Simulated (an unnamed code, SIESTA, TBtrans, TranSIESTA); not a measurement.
## two Pt(111) faces with their outer planes 4.4 Å apart: electron transport

Aim: how much does the transmission of two Pt(111) faces with their outer planes 4.4 Å apart hang on the level of theory, and what does each level cost? The current runs along the third cell vector; the first and last atoms are layers of the leads.

Calculated with SIESTA 5.4.2, TranSIESTA 5.4.2, TBtrans 5.4.2 and the unnamed code; PBE, numerical atomic orbitals (DZP), PseudoDojo norm-conserving files converted to PSML; other levels are named step by step, in the first sound run; inputs show where later runs differ.

## Step 1: The starting structure

The cell holds 12 atoms: 12 Pt. Cell: a = 2.807 Å, b = 2.807 Å, c = 29.613 Å, α = 90.0°, β = 90.0°, γ = 60.0°. Regions: left electrode layer, 3 atoms (3 Pt); scattering region, 6 atoms (6 Pt); right electrode layer, 3 atoms (3 Pt). The structure's axis is c.

Coordinates:

```
Pt
1.0
     2.80721    0.00000    0.00000
     1.40361    2.43112    0.00000
     0.00000    0.00000   29.61289
Pt
12
Direct
  0.00000 0.00000 0.03870
  0.33333 0.33333 0.11610
  0.66667 0.66667 0.19350
  0.00000 0.00000 0.27091
  0.33333 0.33333 0.34831
  0.66667 0.66667 0.42571
  0.00000 0.00000 0.57429
  0.33333 0.33333 0.65169
  0.66667 0.66667 0.72909
  0.00000 0.00000 0.80650
  0.33333 0.33333 0.88390
  0.66667 0.66667 0.96130
```

## Step 2: One principal layer of the lead

First the electrode alone: a periodic run of one principal layer, saved for the self-energies. Its Fermi level is the reference for all that follows.

ELEC.fdf

```
SystemLabel ELEC
NumberOfAtoms 3
NumberOfSpecies 1
%block ChemicalSpeciesLabel
  1 78 Pt
%endblock ChemicalSpeciesLabel
LatticeConstant 1.0 Ang
%block LatticeVectors
  2.807214 0.000000 0.000000
  1.403607 2.431119 0.000000
  0.000000 0.000000 6.876242
%endblock LatticeVectors
AtomicCoordinatesFormat Ang
%block AtomicCoordinatesAndAtomicSpecies
  0.000000 0.000000 1.146040 1
  1.403607 0.810373 3.438121 1
  2.807214 1.620746 5.730201 1
%endblock AtomicCoordinatesAndAtomicSpecies
XC.Functional GGA
XC.Authors PBE
PAO.BasisSize DZP
PAO.EnergyShift 0.01 Ry
PAO.SplitNorm 0.15
Mesh.Cutoff 300 Ry
ElectronicTemperature 300 K
Spin non-polarized
MaxSCFIterations 200
SCF.MustConverge true
SCF.DM.Tolerance 0.0001
SCF.H.Tolerance 0.001 eV
SCF.Mixer.Method Pulay
SCF.Mixer.Weight 0.05
SCF.Mixer.History 10
WriteMullikenPop 1
%block kgrid.MonkhorstPack
  10 0 0 0.0
  0 10 0 0.0
  0 0 14 0.0
%endblock kgrid.MonkhorstPack
Diag.ParallelOverK true
TS.HS.Save true
TS.DE.Save true
```

Launch:

```console
OMP_NUM_THREADS=1 mpirun -n 4 siesta ELEC.fdf > dzp.lead.out
```

The program printed:

```text
[set-up: chosen lines alone; mixer, timer, moment and ruler lines and repeats of a warning are left out throughout]
                           *  WELCOME TO SIESTA  *
reinit: Reading from file ELEC.fdf
reinit: System Label: ELEC
Semicore shell(s) with  8 electrons included in the valence for Pt
%block PAO.Basis                 # Define Basis set
# WARNING: This information might be incomplete!
Pt                    5                    # Species label, number of l-shells
 n=5   0   1                         # n, l, Nzeta
   2.496
   1.000
 n=6   0   2                         # n, l, Nzeta
   6.393      4.658
   1.000      1.000
 n=5   1   1                         # n, l, Nzeta
   2.949
   1.000
 n=6   1   1                         # n, l, Nzeta
   6.393
   1.000
 n=5   2   2                         # n, l, Nzeta
   4.859      3.270
   1.000      1.000
%endblock PAO.Basis
siesta: System type = bulk
initatomlists: Number of atoms, orbitals, and projectors:      3    57    96
redata: Spin configuration                          = none
redata: Mesh Cutoff                                 =   300.0000 Ry
redata: Max. number of SCF Iter                     =      200
Total number of electrons:    54.000000
siesta: k-grid: Number of k-points = 760
Attempting to read DM from file... Failed...
InitMesh: MESH = 30 x 30 x 72 = 64800
InitMesh: Mesh cutoff (required, used) =   300.000   303.015 Ry
[...]
iscf     Eharris(eV)        E_KS(eV)     FreeEng(eV)     dDmax    Ef(eV) dHmax(eV)
   scf:    1   -10639.025993   -10650.736372   -10650.747019  1.023445  0.455549  9.499371
   scf:    2   -10653.330022   -10652.052214   -10652.062899  0.077589  0.201280  8.519301
   scf:    3   -10659.811767   -10657.428027   -10657.440196  0.589295 -2.031822  0.131422
   scf:    4   -10657.430746   -10657.431463   -10657.443515  0.017671 -1.957826  0.176178
   scf:    5   -10657.433207   -10657.432494   -10657.444636  0.011340 -2.027985  0.036030
   scf:    6   -10657.432469   -10657.432482   -10657.444622  0.000688 -2.023915  0.042425
   scf:    7   -10657.432508   -10657.432509   -10657.444699  0.002559 -2.039741  0.004994
   scf:    8   -10657.432510   -10657.432509   -10657.444699  0.000017 -2.039779  0.004961
   scf:    9   -10657.432507   -10657.432509   -10657.444700  0.000347 -2.042224  0.000069
mix: Pulay -- inversion failed, > SVD [rank/size] 4 / 8
   scf:   10   -10657.432509   -10657.432509   -10657.444700  0.000005 -2.042193  0.000004
SCF Convergence by DM+H criterion
max |DM_out - DM_in|         :     0.0000048059
max |H_out - H_in|      (eV) :     0.0000035567
SCF cycle converged after 10 iterations
[...]
siesta: E_KS(eV) =           -10657.4325
[...]
Max    0.000008    constrained
[...]
siesta: Final energy (eV):
siesta:  Band Struct. =   -1751.852910
siesta:       Kinetic =    3038.155146
siesta:       Hartree =    1595.820461
siesta:         Edftu =       0.000000
siesta:       Eso     =       0.000000
siesta:    Ext. field =       0.000000
siesta:         Exch. =   -1821.012935
siesta:         Corr. =    -117.728332
siesta:     Bulk bias =       0.000000
siesta:   Exch.-corr. =   -1938.741267
siesta:  Ion-electron =   -6591.899805
siesta:       Ion-ion =   -6760.767043
siesta:       Ekinion =       0.000000
siesta: D3 dispersion =       0.000000
siesta:         Total =  -10657.432509
siesta:         Fermi =      -2.042193
[...]
WARNING: BASIS_ENTHALPY and BASIS_HARRIS_ENTHALPY files are deprecated. They will be removed in future releases.
[...]
Mulliken Atomic Populations:
Atom #   charge [q] valence [e]  Species
     1     0.000000   18.000000  Pt
     2    -0.000000   18.000000  Pt
     3     0.000000   18.000000  Pt
--------------------
 Total     0.000000
[...]
Job completed
Job completed
```

It took 9.5 s on 4 MPI ranks of Arm Neoverse V1, shared host; peak memory 0.65 GiB.

This step gave:

```yaml
free_energy: -10657.4447 eV
fermi_energy: -2.042 eV
orbitals: 57
largest_coupling_past_the_next_principal_layer: 0 eV
```

SIESTA lists orbital radii in bohr. The longest on the lead's atoms, 6.39 bohr, is 3.38 Å, so two such orbitals overlap up to 6.77 Å; the nearest atoms of layers two apart are 9.31 Å apart. The projectors of the pseudopotentials let the Hamiltonian reach a little farther than the overlap.

A principal layer may touch only the next one. The stored Hamiltonian has no element past the next layer.

## Step 3: The junction at zero bias, case PBE, DZP

This step: PBE, numerical atomic orbitals (DZP), PseudoDojo norm-conserving files converted to PSML; open system by non-equilibrium Green functions (TranSIESTA 5.4.2).

The scattering region is made self-consistent with the leads attached; the density comes from a contour in the complex plane, and the charge is free to flow in or out.

DEV.fdf

```
SystemLabel DEV
NumberOfAtoms 12
NumberOfSpecies 1
%block ChemicalSpeciesLabel
  1 78 Pt
%endblock ChemicalSpeciesLabel
LatticeConstant 1.0 Ang
%block LatticeVectors
  2.807214 0.000000 0.000000
  1.403607 2.431119 0.000000
  0.000000 0.000000 29.612886
%endblock LatticeVectors
AtomicCoordinatesFormat Ang
%block AtomicCoordinatesAndAtomicSpecies
  0.000000 0.000000 1.146040 1
  1.403607 0.810373 3.438121 1
  2.807214 1.620746 5.730201 1
  0.000000 0.000000 8.022282 1
  1.403607 0.810373 10.314363 1
  2.807214 1.620746 12.606443 1
  0.000000 0.000000 17.006443 1
  1.403607 0.810373 19.298524 1
  2.807214 1.620746 21.590604 1
  0.000000 0.000000 23.882685 1
  1.403607 0.810373 26.174765 1
  2.807214 1.620746 28.466846 1
%endblock AtomicCoordinatesAndAtomicSpecies
XC.Functional GGA
XC.Authors PBE
PAO.BasisSize DZP
PAO.EnergyShift 0.01 Ry
PAO.SplitNorm 0.15
Mesh.Cutoff 300 Ry
ElectronicTemperature 300 K
Spin non-polarized
MaxSCFIterations 200
SCF.MustConverge true
SCF.DM.Tolerance 0.002
SCF.H.Tolerance 0.03 eV
TS.SCF.DM.Tolerance 0.0001
TS.SCF.H.Tolerance 2.205e-04 Ry
SCF.Mixer.Method Pulay
SCF.Mixer.Weight 0.05
SCF.Mixer.History 10
WriteMullikenPop 1
%block kgrid.MonkhorstPack
  10 0 0 0.0
  0 10 0 0.0
  0 0 2 0.0
%endblock kgrid.MonkhorstPack
%block TS.Elecs
  Left
  Right
%endblock TS.Elecs
%block TS.Elec.Left
  HS ELEC.TSHS
  DM-init bulk
  chemical-potential Left
  semi-inf-direction -A3
  electrode-position 1
  bulk true
  Eta 0.0001 eV
  Out-of-core true
  tbt.Out-of-core false
%endblock TS.Elec.Left
%block TS.Elec.Right
  HS ELEC.TSHS
  DM-init bulk
  chemical-potential Right
  semi-inf-direction +A3
  electrode-position end -1
  bulk true
  Eta 0.0001 eV
  Out-of-core true
  tbt.Out-of-core false
%endblock TS.Elec.Right
%block TS.ChemPots
  Left
  Right
%endblock TS.ChemPots
%block TS.ChemPot.Left
  mu V/2
  contour.eq
    begin
      C-Left
      T-Left
    end
%endblock TS.ChemPot.Left
%block TS.Contour.C-Left
  part circle
  from -120.0 eV + V/2 to -10 kT + V/2
  points 40
  method g-legendre
%endblock TS.Contour.C-Left
%block TS.Contour.T-Left
  part tail
  from prev to inf
  points 10
  method g-fermi
%endblock TS.Contour.T-Left
%block TS.ChemPot.Right
  mu -V/2
  contour.eq
    begin
      C-Right
      T-Right
    end
%endblock TS.ChemPot.Right
%block TS.Contour.C-Right
  part circle
  from -120.0 eV - V/2 to -10 kT - V/2
  points 40
  method g-legendre
%endblock TS.Contour.C-Right
%block TS.Contour.T-Right
  part tail
  from prev to inf
  points 10
  method g-fermi
%endblock TS.Contour.T-Right
TS.Elecs.Neglect.Principal true
TS.Contours.Eq.Pole 2.5 eV
%block TS.Contours.nEq
  neq
%endblock TS.Contours.nEq
%block TS.Contour.nEq.neq
  part line
  from -|V|/2 - 5 kT to |V|/2 + 5 kT
  delta 0.02 eV
  method mid-rule
%endblock TS.Contour.nEq.neq
Diag.ParallelOverK true
SaveElectrostaticPotential true
DM.UseSaveDM true
SolutionMethod transiesta
TS.Voltage 0 eV
TS.SCF.dQ.Converge false
TS.Contours.nEq.Eta 0.005 eV
```

Launch:

```console
OMP_NUM_THREADS=1 mpirun -n 4 siesta DEV.fdf > dzp.scf0.out
```

The program printed:

```text
[set-up: chosen lines alone; mixer, timer, moment and ruler lines and repeats of a warning are left out throughout]
                           *  WELCOME TO SIESTA  *
reinit: Reading from file DEV.fdf
reinit: System Label: DEV
Semicore shell(s) with  8 electrons included in the valence for Pt
# WARNING: This information might be incomplete!
siesta: System type = bulk
initatomlists: Number of atoms, orbitals, and projectors:     12   228   384
redata: Spin configuration                          = none
redata: Mesh Cutoff                                 =   300.0000 Ry
redata: Max. number of SCF Iter                     =      200
Total number of electrons:   216.000000
siesta: k-grid: Number of k-points = 116
Electrode: Left has very few k-points in the semi-infinite direction, at least 20 is recommended.
ts: Voltage                                         =    0.0000 Volts
ts: Electronic temperature                          =  300.000000 K
ts: Solution method                                 =    BTD
ts:           >> Electrodes <<
ts: >> Left
ts:   Semi-infinite direction for electrode         = negative wrt. E3
ts:   Chemical shift                                =    0.000000 eV
ts:   Electronic temperature                        =  300.000000 K
ts:   Bulk H, S in electrode region                 =    T
ts: >> Right
ts:   Semi-infinite direction for electrode         = positive wrt. E3
ts:   Chemical shift                                =    0.000000 eV
ts:   Electronic temperature                        =  300.000000 K
ts:   Bulk H, S in electrode region                 =    T
ts:            >> Residual contour <<
ts:    Number of poles                              =   16
ts:          >> Equilibrium contour <<
 Left principal cell is perfect!
 Right principal cell is perfect!
Attempting to read DM, EDM from TSDE file... Failed...
Attempting to read DM from file... Failed...
transiesta: Initialization run using siesta
InitMesh: MESH = 30 x 30 x 320 = 288000
InitMesh: Mesh cutoff (required, used) =   300.000   322.731 Ry
[...]
iscf     Eharris(eV)        E_KS(eV)     FreeEng(eV)     dDmax    Ef(eV) dHmax(eV)
   scf:    1   -42279.471310   -42509.801175   -42509.853629  1.208953  0.366114139.306220
   scf:    2   -27189.344258   -37866.770862   -37866.786195  1.382906  4.026647**********
   scf:    3   -44156.758054   -42206.113044   -42206.162204  0.847402  0.337065342.730090
   scf:    4   -39554.249954   -41904.204453   -41904.224545  0.624859 -1.316745418.886305
   scf:    5   -42820.783833   -42528.678980   -42528.730968  0.334137 -0.331385138.248274
   scf:    6   -34040.038648   -39432.212910   -39432.228735  0.885985 -4.044988936.251471
   scf:    7   -39010.299858   -39222.955217   -39222.971373  0.061698 -4.132617966.827178
   scf:    8   -42989.221033   -42453.920680   -42453.961888  0.884463 -2.666477154.516534
   scf:    9   -42489.539723   -42490.611219   -42490.650317  0.117740 -2.490890 66.179567
   scf:   10   -42440.974688   -42468.034543   -42468.069967  0.029379 -2.582100 92.668139
   scf:   11   -42420.475021   -42444.728665   -42444.764501  0.021774 -2.608847105.366804
   scf:   12   -42603.301388   -42534.545476   -42534.589920  0.054724 -2.557408 60.688627
   scf:   13   -39237.012666   -41607.546810   -41607.573598  0.440309 -2.261682526.186746
   scf:   14   -42355.701028   -42006.461224   -42006.499611  0.090557 -2.533844411.707610
   scf:   15   -42017.564860   -42522.467317   -42522.508865  0.315064 -3.240155144.620923
   scf:   16   -42582.077479   -42555.524324   -42555.565927  0.076892 -3.405950125.972557
   scf:   17   -42529.016215   -42551.447819   -42551.496731  0.105539 -3.346734150.424310
   scf:   18   -42604.789966   -42626.769328   -42626.817911  0.099341 -3.135542 18.411601
   scf:   19   -42478.312632   -42582.992673   -42583.043687  0.083748 -3.302047113.688912
   scf:   20   -42531.011368   -42612.973323   -42613.021695  0.115763 -3.126251 65.783986
   scf:   21   -42567.386143   -42616.453608   -42616.505094  0.077157 -3.275345 57.093127
   scf:   22   -42631.849627   -42626.748790   -42626.799541  0.026199 -3.270524 18.800135
   scf:   23   -42628.290286   -42627.786436   -42627.837028  0.006576 -3.260993  6.331457
   scf:   24   -42628.137414   -42628.021338   -42628.072842  0.014956 -3.294367  5.586544
[... further lines left out ...]
ts-q:   107.527    53.522     0.483    53.522     0.480  0.132E-01
ts-scf:    4   -49990.179624   -49989.980464   -49989.980464  0.004942 -3.307025  0.527546
ts-q:   107.521    53.522     0.480    53.522     0.481  0.484E-02
ts-scf:    5   -49989.815034   -49989.909894   -49989.909894  0.001967 -3.307025  0.859728
ts-q:   107.524    53.522     0.479    53.522     0.477  0.343E-02
ts-scf:    6   -49989.752036   -49989.835921   -49989.835921  0.001869 -3.307025  0.349281
ts-q:   107.522    53.522     0.479    53.522     0.479  0.230E-02
ts-scf:    7   -49989.875775   -49989.856649   -49989.856649  0.000636 -3.307025  0.080272
ts-q:   107.522    53.522     0.478    53.522     0.477 -0.379E-03
ts-scf:    8   -49989.788055   -49989.823657   -49989.823657  0.000730 -3.307025  0.058370
ts-q:   107.520    53.522     0.479    53.522     0.479 -0.298E-03
ts-scf:    9   -49990.028613   -49989.926131   -49989.926131  0.000724 -3.307025  0.063339
ts-q:   107.520    53.522     0.478    53.522     0.479 -0.475E-04
ts-scf:   10   -49990.077836   -49990.001865   -49990.001865  0.000735 -3.307025  0.036962
ts-q:   107.521    53.522     0.478    53.522     0.478  0.664E-05
ts-scf:   11   -49990.002510   -49990.002168   -49990.002168  0.000274 -3.307025  0.014205
ts-q:   107.521    53.522     0.478    53.522     0.478 -0.212E-03
ts-scf:   12   -49989.980272   -49989.991330   -49989.991330  0.000216 -3.307025  0.011133
ts-q:   107.521    53.522     0.478    53.522     0.478 -0.224E-03
ts-scf:   13   -49989.978989   -49989.985166   -49989.985166  0.000053 -3.307025  0.004229
ts-q:   107.521    53.522     0.478    53.522     0.478 -0.202E-03
ts-scf:   14   -49989.982673   -49989.983908   -49989.983908  0.000023 -3.307025  0.003394
ts-q:   107.521    53.522     0.478    53.522     0.478 -0.151E-03
ts-scf:   15   -49989.979559   -49989.981709   -49989.981709  0.000058 -3.307025  0.001700
SCF Convergence by DM+H criterion
max |DM_out - DM_in|         :     0.0000580741
max |H_out - H_in|      (eV) :     0.0017000013
     Q(TS) - Q(dev)          :    -0.0001514612
SCF cycle converged after 15 iterations
[...]
siesta: E_KS(eV) =           -42628.1603
[...]
Max    0.373837    constrained
[...]
Max    0.373837    constrained
[...]
transiesta: Charge distribution, target =    216.00000
Total charge                  [Q]  :    215.99985
Device                        [D]  :    107.52130
Left                          [E1] :    53.52241
Left                 / device [C1] :     0.47808
Right                         [E2] :    53.52241
Right                / device [C2] :     0.47806
Other                         [O]  :      0.47759
Excess charge                [dQ]  : -1.51461E-04
[...]
siesta: Final energy (eV):
siesta:  Band Struct. =   -7260.441331
siesta:       Kinetic =   12152.141448
siesta:       Hartree =   14199.418785
siesta:         Edftu =       0.000000
siesta:       Eso     =       0.000000
siesta:    Ext. field =       0.000000
siesta:         Exch. =   -7282.737763
siesta:         Corr. =    -469.836735
siesta:     Bulk bias =       0.000000
siesta:   Exch.-corr. =   -7752.574499
siesta:  Ion-electron =  -42255.815837
siesta:       Ion-ion =  -18971.330159
siesta:       Ekinion =       0.000000
siesta: D3 dispersion =       0.000000
siesta:         Total =  -42628.160262
ts:         E-dN  =       0.000000
ts:     Band Stru =   -3622.066999
ts:       Kinetic =    6082.910865
ts:      Ion-elec =  -43548.406701
ts:         Total =  -49989.981709
siesta:         Fermi =      -3.307025
siesta: Atomic forces (eV/Ang):
siesta:      1   -0.000000   -0.000000   -0.005118
siesta:      2    0.000000    0.000000    0.008558
siesta:      3   -0.000004   -0.000002    0.348186
siesta:      4    0.000000   -0.000000   -0.070983
siesta:      5   -0.000004   -0.000002   -0.235833
siesta:      6    0.000002    0.000001    0.373684
siesta:      7   -0.000002   -0.000001   -0.373837
siesta:      8    0.000004    0.000002    0.235786
siesta:      9   -0.000000   -0.000000    0.070887
siesta:     10    0.000004    0.000002   -0.347968
siesta:     11   -0.000000    0.000000   -0.008594
siesta:     12    0.000000   -0.000000    0.005230
siesta: ----------------------------------------
siesta:    Tot    0.000000    0.000000   -0.000000
[...]
WARNING: BASIS_ENTHALPY and BASIS_HARRIS_ENTHALPY files are deprecated. They will be removed in future releases.
[...]
Mulliken Atomic Populations:
Atom #   charge [q] valence [e]  Species
     1     0.000000   18.000000  Pt
     2    -0.000022   18.000022  Pt
     3    -0.000221   18.000221  Pt
     4    -0.001365   18.001365  Pt
     5    -0.022377   18.022377  Pt
     6     0.024052   17.975948  Pt
     7     0.024051   17.975949  Pt
     8    -0.022370   18.022370  Pt
     9    -0.001363   18.001363  Pt
    10    -0.000212   18.000212  Pt
    11    -0.000022   18.000022  Pt
    12     0.000000   18.000000  Pt
--------------------
 Total     0.000151
[...]
Job completed
Job completed
```

Run time: 2.1 min. Hardware: 4 MPI ranks; peak memory 0.83 GiB.

This step gave:

```
orbitals                         : 228
excess charge of the open region : -1.51e-4 e
```

The open region is not held to a fixed charge; it ends 1.5e-4 electron under neutrality, which is small.

(Continued in part 2 of 4.)

[Logs are printed without paths, hosts, clocks, repeated set-up lines and the standing remarks that a program may print on its own settings, such as how far it seeks lower states.]

[Hosts, paths, dates, database ids (printed as entryN), source tags and the programs' standing remarks are cut or masked in the printed files.]

[The hand estimate by Mott's formula is printed only where it lies within 25 % of the full integral.]
